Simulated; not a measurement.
# Cl on Al(110): change of the work function, part 2 of 6

How does Cl on the top site change the work function of Al(110) as the layer fills?

Plane-wave DFT, PBE, built-in PAW (the session's first sound run).

So far, work function, upper face (eV): step 2 (the clean slab) 3.99.

## 3. Adsorbate added, k-mesh 3×4×1, coverage 0.111 ML

System of this step: Cl/Al(110). The cell holds 46 atoms: 45 Al and 1 Cl. Cell: a = 12.150 Å, b = 8.591 Å, c = 25.976 Å, α = 90.0°, β = 90.0°, γ = 90.0°. Vacuum lies along c.

The clean slab as it ended is repeated in the plane and the adsorbate is set on one face; the cell's size fixes the coverage, and the k-mesh shrinks with it to keep the sampling density about even. Adsorbate and upper layers relax, since the dipole depends on the height.

input.yaml reads:

```yaml
crystal:
  lattice:
    - [12.15, 0.0, 0.0]
    - [0.0, 8.5913473914, 0.0]
    - [0.0, 0.0, 25.9760817459]
  atoms:
    - { symbol: Al, position: [0.0, 0.0, 0.3464725777] }
    - { symbol: Al, position: [0.1666666667, 0.1666666667, 0.4015960272] }
    - { symbol: Al, position: [0.0, 0.0, 0.4555927252] }
    - { symbol: Al, position: [0.1666666667, 0.1666666667, 0.5124152194] }
    - { symbol: Al, position: [0.0, 0.0, 0.5633868067] }
    - { symbol: Al, position: [0.0, 0.3333333333, 0.3464725777] }
    - { symbol: Al, position: [0.1666666667, 0.5, 0.4015960272] }
    - { symbol: Al, position: [0.0, 0.3333333333, 0.4555927252] }
    - { symbol: Al, position: [0.1666666667, 0.5, 0.5124152194] }
    - { symbol: Al, position: [0.0, 0.3333333333, 0.5633868067] }
    - { symbol: Al, position: [0.0, 0.6666666667, 0.3464725777] }
    - { symbol: Al, position: [0.1666666667, 0.8333333333, 0.4015960272] }
    - { symbol: Al, position: [0.0, 0.6666666667, 0.4555927252] }
    - { symbol: Al, position: [0.1666666667, 0.8333333333, 0.5124152194] }
    - { symbol: Al, position: [0.0, 0.6666666667, 0.5633868067] }
    - { symbol: Al, position: [0.3333333333, 0.0, 0.3464725777] }
    - { symbol: Al, position: [0.5, 0.1666666667, 0.4015960272] }
    - { symbol: Al, position: [0.3333333333, 0.0, 0.4555927252] }
    - { symbol: Al, position: [0.5, 0.1666666667, 0.5124152194] }
    - { symbol: Al, position: [0.3333333333, 0.0, 0.5633868067] }
    - { symbol: Al, position: [0.3333333333, 0.3333333333, 0.3464725777] }
    - { symbol: Al, position: [0.5, 0.5, 0.4015960272] }
    - { symbol: Al, position: [0.3333333333, 0.3333333333, 0.4555927252] }
    - { symbol: Al, position: [0.5, 0.5, 0.5124152194] }
    - { symbol: Al, position: [0.3333333333, 0.3333333333, 0.5633868067] }
    - { symbol: Al, position: [0.3333333333, 0.6666666667, 0.3464725777] }
    - { symbol: Al, position: [0.5, 0.8333333333, 0.4015960272] }
    - { symbol: Al, position: [0.3333333333, 0.6666666667, 0.4555927252] }
    - { symbol: Al, position: [0.5, 0.8333333333, 0.5124152194] }
    - { symbol: Al, position: [0.3333333333, 0.6666666667, 0.5633868067] }
    - { symbol: Al, position: [0.6666666667, 0.0, 0.3464725777] }
    - { symbol: Al, position: [0.8333333333, 0.1666666667, 0.4015960272] }
    - { symbol: Al, position: [0.6666666667, 0.0, 0.4555927252] }
    - { symbol: Al, position: [0.8333333333, 0.1666666667, 0.5124152194] }
    - { symbol: Al, position: [0.6666666667, 0.0, 0.5633868067] }
    - { symbol: Al, position: [0.6666666667, 0.3333333333, 0.3464725777] }
    - { symbol: Al, position: [0.8333333333, 0.5, 0.4015960272] }
    - { symbol: Al, position: [0.6666666667, 0.3333333333, 0.4555927252] }
    - { symbol: Al, position: [0.8333333333, 0.5, 0.5124152194] }
    - { symbol: Al, position: [0.6666666667, 0.3333333333, 0.5633868067] }
    - { symbol: Al, position: [0.6666666667, 0.6666666667, 0.3464725777] }
    - { symbol: Al, position: [0.8333333333, 0.8333333333, 0.4015960272] }
    - { symbol: Al, position: [0.6666666667, 0.6666666667, 0.4555927252] }
    - { symbol: Al, position: [0.8333333333, 0.8333333333, 0.5124152194] }
    - { symbol: Al, position: [0.6666666667, 0.6666666667, 0.5633868067] }
    - { symbol: Cl, position: [0.0, 0.0, 0.6535274223] }
kpoints:
  mp_grid: { grid: [3, 4, 1] }
hamiltonian:
  xc: pbe
scf:
  occupations: { method: fermi_dirac, width: 0.1 }
  convergence: { dr2_threshold: 1.0e-08 }
efield:
  axis: 3
  dipole_correction: true
  ramp_position: 0.97
  ramp_width: 0.06
relax:
  f_tol: 0.02
  max_steps: 60
  constraints:
    - { sites: [0, 1, 5, 6, 10, 11, 15, 16, 20, 21, 25, 26, 30, 31, 35, 36, 40, 41] }
output:
  bader: true
  write_potential: true
  write_density: true
  volumetric_format: npy
```

Started as:

```sh
$ dft run input.yaml --threads 4 --pin off --max-ram 6144MiB --backend cpu --events-out ev --progress --plain --runs-dir out
```

Numbers of over 12 decimals in the logs are rounded to 6 here.

What it wrote:

```text
[...]
Crystal: 46 atoms, lattice volume = 2711.510 Å³
Basis set: ecut = 420 eV, 52995 PW (Γ), exchange–correlation on 180×120×360 points (8 copies of the dense FFT grid, shifted against one another)
Bands: 117, of which v1, the nominal top of the filled ones, is band 71 counted from 1 (70 counted from 0)
Symmetry: 4 space group operations
[...]
k-points: 6 of 12
[...]
SCF iter   1: F=—  HF=-25256.899329 eV  |F-HF|=—  |Δ(HF+E_count)|=         —  Δρ=1.35e-3  dr2=2.51e-1  ethr=1.77e-3  p=-0.311 e·Å  D=-2.07e-2 V/Å  ΔV_dip=0.54 eV  dr2_dipole=1.40e-3  V_vac-E_F(+/−)=4.55/4.01 eV  ⟨swp⟩=12.5  Hψ=4304  notcnv=0  defer=11
[...]
SCF iter   8: F=-25256.877266 eV  HF=-25256.877266 eV  |F-HF|=3.79e-8  |Δ(HF+E_count)|=   1.58e-7  Δρ=2.74e-7  dr2=3.65e-9  ethr=7.04e-12  p=-0.367 e·Å  D=-2.45e-2 V/Å  ΔV_dip=0.64 eV  dr2_dipole=4.62e-13  V_vac-E_F(+/−)=4.65/4.01 eV  ⟨swp⟩=11.2  Hψ=4888  notcnv=0
SCF 1 converged in 8 iterations: F = -25256.877266 eV  dr2 = 3.65e-9
[...]
relax step   1: F+E_penalty+E_count = -25256.87726556 eV  Δ(F+E_penalty+E_count) = +0.000e0 eV  max|allowed force component| = 1.390e0 eV/Å  Δτ_max = 0.0000 Å  (8 SCF iters, accepted)
[...]
SCF iter   8: F=-25257.014427 eV  HF=-25257.014427 eV  |F-HF|=2.15e-8  |Δ(HF+E_count)|=   9.12e-8  Δρ=1.86e-7  dr2=2.51e-9  ethr=7.04e-12  p=-0.328 e·Å  D=-2.19e-2 V/Å  ΔV_dip=0.57 eV  dr2_dipole=7.38e-12  V_vac-E_F(+/−)=4.59/4.02 eV  ⟨swp⟩=11.2  Hψ=4823  notcnv=0
SCF 2 converged in 8 iterations: F = -25257.014427 eV  dr2 = 2.51e-9
relax step   2: F+E_penalty+E_count = -25257.01442671 eV  Δ(F+E_penalty+E_count) = -1.372e-1 eV  max|allowed force component| = 6.723e-1 eV/Å  Δτ_max = 0.0987 Å  (8 SCF iters, accepted)
SCF iter   1: F=—  HF=-25257.049807 eV  |F-HF|=—  |Δ(HF+E_count)|=         —  Δρ=8.86e-4  dr2=5.13e-2  ethr=2.14e-4  p=-0.328 e·Å  D=-2.19e-2 V/Å  ΔV_dip=0.57 eV  dr2_dipole=1.45e-3  V_vac-E_F(+/−)=4.58/4.01 eV  ⟨swp⟩=3.3  Hψ=1546  notcnv=0  defer=38
[...]
SCF iter   7: F=-25257.033530 eV  HF=-25257.033530 eV  |F-HF|=2.20e-8  |Δ(HF+E_count)|=   3.82e-7  Δρ=2.29e-7  dr2=2.74e-9  ethr=7.04e-12  p=-0.255 e·Å  D=-1.70e-2 V/Å  ΔV_dip=0.44 eV  dr2_dipole=2.65e-10  V_vac-E_F(+/−)=4.46/4.02 eV  ⟨swp⟩=11.2  Hψ=4800  notcnv=0
SCF 3 converged in 7 iterations: F = -25257.033530 eV  dr2 = 2.74e-9
[...]
relax step   3: F+E_penalty+E_count = -25257.03352991 eV  Δ(F+E_penalty+E_count) = -1.910e-2 eV  max|allowed force component| = 5.037e-1 eV/Å  Δτ_max = 0.0789 Å  (7 SCF iters, accepted)
[...]
relax step   4: F+E_penalty+E_count = -25257.04258521 eV  Δ(F+E_penalty+E_count) = -9.055e-3 eV  max|allowed force component| = 5.529e-2 eV/Å  Δτ_max = 0.0734 Å  (7 SCF iters, accepted)
SCF iter   1: F=—  HF=-25257.043138 eV  |F-HF|=—  |Δ(HF+E_count)|=         —  Δρ=2.35e-4  dr2=3.61e-3  ethr=3.64e-5  p=-0.288 e·Å  D=-1.92e-2 V/Å  ΔV_dip=0.50 eV  dr2_dipole=5.52e-5  V_vac-E_F(+/−)=4.52/4.02 eV  ⟨swp⟩=2.0  Hψ=1463  notcnv=0  defer=37
[...]
SCF iter   7: F=-25257.043807 eV  HF=-25257.043807 eV  |F-HF|=1.06e-8  |Δ(HF+E_count)|=   9.26e-8  Δρ=1.12e-7  dr2=5.15e-10  ethr=7.04e-12  p=-0.284 e·Å  D=-1.89e-2 V/Å  ΔV_dip=0.49 eV  dr2_dipole=2.33e-11  V_vac-E_F(+/−)=4.51/4.02 eV  ⟨swp⟩=10.2  Hψ=4326  notcnv=0
SCF 5 converged in 7 iterations: F = -25257.043807 eV  dr2 = 5.15e-10
relax step   5: F+E_penalty+E_count = -25257.04380714 eV  Δ(F+E_penalty+E_count) = -1.222e-3 eV  max|allowed force component| = 1.421e-2 eV/Å  Δτ_max = 0.0260 Å  (7 SCF iters, accepted)
NSCF: frozen V_eff on 6 k-points
[...]
SCF converged after 7 iterations
Free energy (F): -25257.043807 eV
[...]
Internal energy: -25256.417429 eV  (E = F + TS)
E sigma→0 (E₀):  -25256.730618 eV
Entropy (-TS):   -0.626379 eV (-13.617 meV/atom)
Fermi energy:    -0.789389 eV
Dipole field:    D = -0.018929 V/Å  (p = -0.283644 e·Å, saw-weighted, corrected)
Work function:   Φ+ = 4.5076 eV   Φ− = 4.0159 eV
[...]
--- Forces (eV/Å), atoms counted from 1 ---
  atom   1  Al    -0.00000000     0.00000000     0.23162945
  atom   2  Al     0.00339722    -0.02028525    -0.17450793
  atom   3  Al    -0.00000000     0.00000000     0.00231180
  atom   4  Al    -0.00061019     0.01215342    -0.00616734
  atom   5  Al     0.00000000     0.00000000     0.01420859
  atom   6  Al     0.00000000    -0.07688440     0.20626272
  atom   7  Al     0.04530933    -0.00000000    -0.21717828
  atom   8  Al     0.00000000    -0.00294104    -0.00251656
  atom   9  Al    -0.00407907    -0.00000000    -0.00003216
  atom  10  Al     0.00000000     0.00692502    -0.00295688
  atom  11  Al    -0.00000000     0.07688440     0.20626272
  atom  12  Al     0.00339722     0.02028525    -0.17450793
  atom  13  Al    -0.00000000     0.00294104    -0.00251656
  atom  14  Al    -0.00061019    -0.01215342    -0.00616734
  atom  15  Al     0.00000000    -0.00692502    -0.00295688
  atom  16  Al     0.01940818    -0.00000000     0.19869984
  atom  17  Al     0.00000000    -0.01472169    -0.19005729
  atom  18  Al     0.00126936    -0.00000000    -0.00102903
  atom  19  Al    -0.00000000     0.00031759    -0.00144907
  atom  20  Al     0.00077526     0.00000000     0.00067205
  atom  21  Al     0.01941300     0.03757401     0.17131265
  atom  22  Al    -0.00000000    -0.00000000    -0.18887527
  atom  23  Al     0.00071178     0.00193614     0.00006980
  atom  24  Al     0.00000000     0.00000000     0.00297554
  atom  25  Al     0.00214021     0.00641360    -0.00054448
  atom  26  Al     0.01941300    -0.03757401     0.17131265
  atom  27  Al    -0.00000000     0.01472169    -0.19005729
  atom  28  Al     0.00071178    -0.00193614     0.00006980
  atom  29  Al     0.00000000    -0.00031759    -0.00144907
  atom  30  Al     0.00214021    -0.00641360    -0.00054448
  atom  31  Al    -0.01940818     0.00000000     0.19869984
  atom  32  Al    -0.00339722    -0.02028525    -0.17450793
  atom  33  Al    -0.00126936     0.00000000    -0.00102903
  atom  34  Al     0.00061019     0.01215342    -0.00616734
  atom  35  Al    -0.00077526    -0.00000000     0.00067205
  atom  36  Al    -0.01941300     0.03757401     0.17131265
  atom  37  Al    -0.04530933     0.00000000    -0.21717828
  atom  38  Al    -0.00071178     0.00193614     0.00006980
  atom  39  Al     0.00407907     0.00000000    -0.00003216
  atom  40  Al    -0.00214021     0.00641360    -0.00054448
  atom  41  Al    -0.01941300    -0.03757401     0.17131265
  atom  42  Al    -0.00339722     0.02028525    -0.17450793
  atom  43  Al    -0.00071178    -0.00193614     0.00006980
  atom  44  Al     0.00061019    -0.01215342    -0.00616734
  atom  45  Al    -0.00214021    -0.00641360    -0.00054448
  atom  46  Cl     0.00000000     0.00000000    -0.00373697
  max |Σ_I F_I| component: 5.37e-6 eV/Å
--- Band table (eV; the first three rows and the last of 6) ---
  k-point 0: bands = [... 67 lower, -1.3074, -1.1820, -1.1791, -1.1341, -1.0926, -0.7013, -0.6839, -0.6476, ... 42 higher]
  k-point 1: bands = [... 67 lower, -1.0517, -0.9408, -0.6752, -0.6649, -0.6189, -0.5661, -0.3558, -0.2909, ... 42 higher]
  k-point 2: bands = [... 67 lower, -1.2218, -1.1487, -1.1248, -0.9969, -0.9783, -0.9507, -0.8047, -0.1114, ... 42 higher]
  k-point 5: bands = [... 67 lower, -1.0103, -0.8471, -0.5646, -0.3863, -0.3020, -0.1388, -0.1140, -0.1125, ... 42 higher]
--- Relaxed structure (5 steps of the walk, 5 accepted, 0 SCFs on fresh bases) ---
  F+E_penalty+E_count = -25257.04380714 eV   max|allowed force component| = 1.421e-2 eV/Å
  atoms:
    - { symbol: Al, position: [0.0, 0.0, 0.346473] }
    - { symbol: Al, position: [0.166667, 0.1666666667, 0.401596] }
    - { symbol: Al, position: [0, 0, 0.455533] }
    - { symbol: Al, position: [0.163734, 0.165229, 0.512795] }
    - { symbol: Al, position: [0, 0, 0.568787] }
    - { symbol: Al, position: [0.0, 0.3333333333, 0.346473] }
    - { symbol: Al, position: [0.166667, 0.5, 0.401596] }
    - { symbol: Al, position: [0, 0.331824, 0.454355] }
    - { symbol: Al, position: [0.167829, 0.5, 0.509940] }
    - { symbol: Al, position: [-1.6550902616261975e-19, 0.337550, 0.560446] }
    - { symbol: Al, position: [0.0, 0.6666666667, 0.346473] }
    - { symbol: Al, position: [0.166667, 0.8333333333, 0.401596] }
    - { symbol: Al, position: [0, 0.668176, 0.454355] }
    - { symbol: Al, position: [0.163734, 0.834771, 0.512795] }
    - { symbol: Al, position: [1.6550902616262026e-19, 0.662450, 0.560446] }
    - { symbol: Al, position: [0.3333333333, 0.0, 0.346473] }
    - { symbol: Al, position: [0.500000, 0.1666666667, 0.401596] }
    - { symbol: Al, position: [0.332442, 0, 0.455278] }
    - { symbol: Al, position: [0.500000, 0.166962, 0.511053] }
    - { symbol: Al, position: [0.334055, 0, 0.562044] }
    - { symbol: Al, position: [0.3333333333, 0.3333333333, 0.346473] }
    - { symbol: Al, position: [0.500000, 0.5, 0.401596] }
    - { symbol: Al, position: [0.333082, 0.332430, 0.454972] }
    - { symbol: Al, position: [0.500000, 0.5, 0.510924] }
    - { symbol: Al, position: [0.333402, 0.333271, 0.561857] }
    - { symbol: Al, position: [0.3333333333, 0.6666666667, 0.346473] }
    - { symbol: Al, position: [0.500000, 0.8333333333, 0.401596] }
    - { symbol: Al, position: [0.333082, 0.667570, 0.454972] }
    - { symbol: Al, position: [0.500000, 0.833038, 0.511053] }
    - { symbol: Al, position: [0.333402, 0.666729, 0.561857] }
    - { symbol: Al, position: [0.666667, 0.0, 0.346473] }
    - { symbol: Al, position: [0.833333, 0.1666666667, 0.401596] }
    - { symbol: Al, position: [0.667558, 0, 0.455278] }
    - { symbol: Al, position: [0.836266, 0.165229, 0.512795] }
    - { symbol: Al, position: [0.665945, 0, 0.562044] }
    - { symbol: Al, position: [0.666667, 0.3333333333, 0.346473] }
    - { symbol: Al, position: [0.833333, 0.5, 0.401596] }
    - { symbol: Al, position: [0.666918, 0.332430, 0.454972] }
    - { symbol: Al, position: [0.832171, 0.5, 0.509940] }
    - { symbol: Al, position: [0.666598, 0.333271, 0.561857] }
    - { symbol: Al, position: [0.666667, 0.6666666667, 0.346473] }
    - { symbol: Al, position: [0.833333, 0.8333333333, 0.401596] }
    - { symbol: Al, position: [0.666918, 0.667570, 0.454972] }
    - { symbol: Al, position: [0.836266, 0.834771, 0.512795] }
    - { symbol: Al, position: [0.666598, 0.666729, 0.561857] }
    - { symbol: Cl, position: [0, 0, 0.652392] }
--- Bader charges: 46 sites ---
  site symbol  charge [e]  shift [e]
     0     Al      0.0550     0.0000
     1     Al     -0.0268     0.0000
     2     Al     -0.0613     0.0000
     3     Al      0.0463     0.0000
     4     Al      0.7800     0.0003
     5     Al      0.0686     0.0002
     6     Al     -0.0382     0.0000
     7     Al     -0.1053     0.0006
     8     Al      0.0203     0.0000
     9     Al      0.0103     0.0004
    10     Al      0.0686     0.0002
    11     Al     -0.0268     0.0000
    12     Al     -0.1053     0.0006
    13     Al      0.0462     0.0000
    14     Al      0.0103     0.0004
    15     Al      0.0617     0.0001
    16     Al     -0.0419     0.0000
    17     Al     -0.0795     0.0004
    18     Al      0.0308     0.0000
    19     Al      0.0373     0.0003
    20     Al      0.0594     0.0001
    21     Al     -0.0397     0.0000
    22     Al     -0.0712     0.0003
    23     Al      0.0326     0.0000
    24     Al      0.0260     0.0002
    25     Al      0.0594     0.0001
    26     Al     -0.0419     0.0000
    27     Al     -0.0713     0.0003
    28     Al      0.0308     0.0000
    29     Al      0.0260     0.0002
    30     Al      0.0617     0.0001
    31     Al     -0.0268     0.0000
    32     Al     -0.0795     0.0004
    33     Al      0.0462     0.0000
    34     Al      0.0373     0.0003
    35     Al      0.0594     0.0001
    36     Al     -0.0382     0.0000
    37     Al     -0.0713     0.0003
    38     Al      0.0203     0.0000
    39     Al      0.0260     0.0002
    40     Al      0.0594     0.0001
    41     Al     -0.0268     0.0000
    42     Al     -0.0712     0.0003
    43     Al      0.0463     0.0000
    44     Al      0.0260     0.0002
    45     Cl     -0.8294     0.0003
  estimated error of the sums over rays = 5.8e-4 e
```

The job ended after 4.2 min (4 threads of Intel Xeon Platinum 8488C (Sapphire Rapids), shared host; peak memory 4.9 GiB).

The steps of the relaxation:

```csv
step,energy less that of the first step (eV),largest force component (eV/Å)
1,0.0000,1.3902
2,-0.1372,0.6723
3,-0.1563,0.5037
4,-0.1653,0.0553
5,-0.1665,0.0142
```

Forces are held to the 4 operations that the run works with; a distortion that breaks them can't arise in this run.

The atoms that moved most (Å):

```csv
atom,dx,dy,dz,length
Al5,0.000,0.000,0.140,0.140
Al10,0.000,0.036,-0.076,0.085
Al15,0.000,-0.036,-0.076,0.085
Al39,-0.014,0.000,-0.064,0.066
Al9,0.014,0.000,-0.064,0.066
Al40,-0.001,-0.001,-0.040,0.040
Al45,-0.001,0.001,-0.040,0.040
Al25,0.001,-0.001,-0.040,0.040
```

This step gave:

```
energy at zero smearing        : -25256.7306 eV
work function, upper face      : 4.508 eV
work function, lower face      : 4.016 eV
dipole along the normal        : -0.2836 e·Å
step between the vacuum levels : 0.4917 eV
```

Running mean over 1.432 Å of the planar mean; the ramp of the sawtooth is left out. Electron's electrostatic potential energy less the Fermi level against z:

```csv
z (Å),electron's electrostatic potential energy less the Fermi level (eV)
3.5,4.02
4.0,4.02
4.5,4.01
5.0,4.01
5.5,4.00
6.0,3.98
6.5,3.90
7.0,3.61
7.5,2.74
8.0,0.713
8.5,-1.61
9.0,-3.57
9.5,-4.40
10.0,-4.60
10.5,-4.74
11.0,-4.80
11.5,-4.77
12.0,-4.58
12.5,-4.51
13.0,-4.62
13.5,-4.93
14.0,-4.90
14.5,-4.23
15.0,-2.22
15.5,0.179
16.0,2.23
16.5,3.11
17.0,3.41
17.5,3.81
18.0,4.23
18.5,4.45
19.0,4.50
19.5,4.51
20.0,4.51
20.5,4.51
21.0,4.51
21.5,4.51
22.0,4.51
22.5,4.51
```

The relaxation took 5 steps and lowered the energy by 0.17 eV; the largest force on the free atoms ends at 0.014 eV/Å.

The covered face has 4.51 eV, +0.51 eV against the clean one; the bare back face has moved by +0.02 eV, a measure of how thin the slab is.

[end of part 2 of 6]

[Logs are printed without paths, hosts, clocks, repeated set-up lines and the standing remarks that a program may print on its own settings, such as how far it seeks lower states.]

[Hosts, paths, dates, database ids (printed as entryN), source tags and the programs' standing remarks are cut or masked in the printed files.]

[Maps of the electrostatic potential energy from the program leave out the sawtooth potential of an applied field or a dipole correction, so their vacuum need not be flat; planar profiles and work functions include it.]
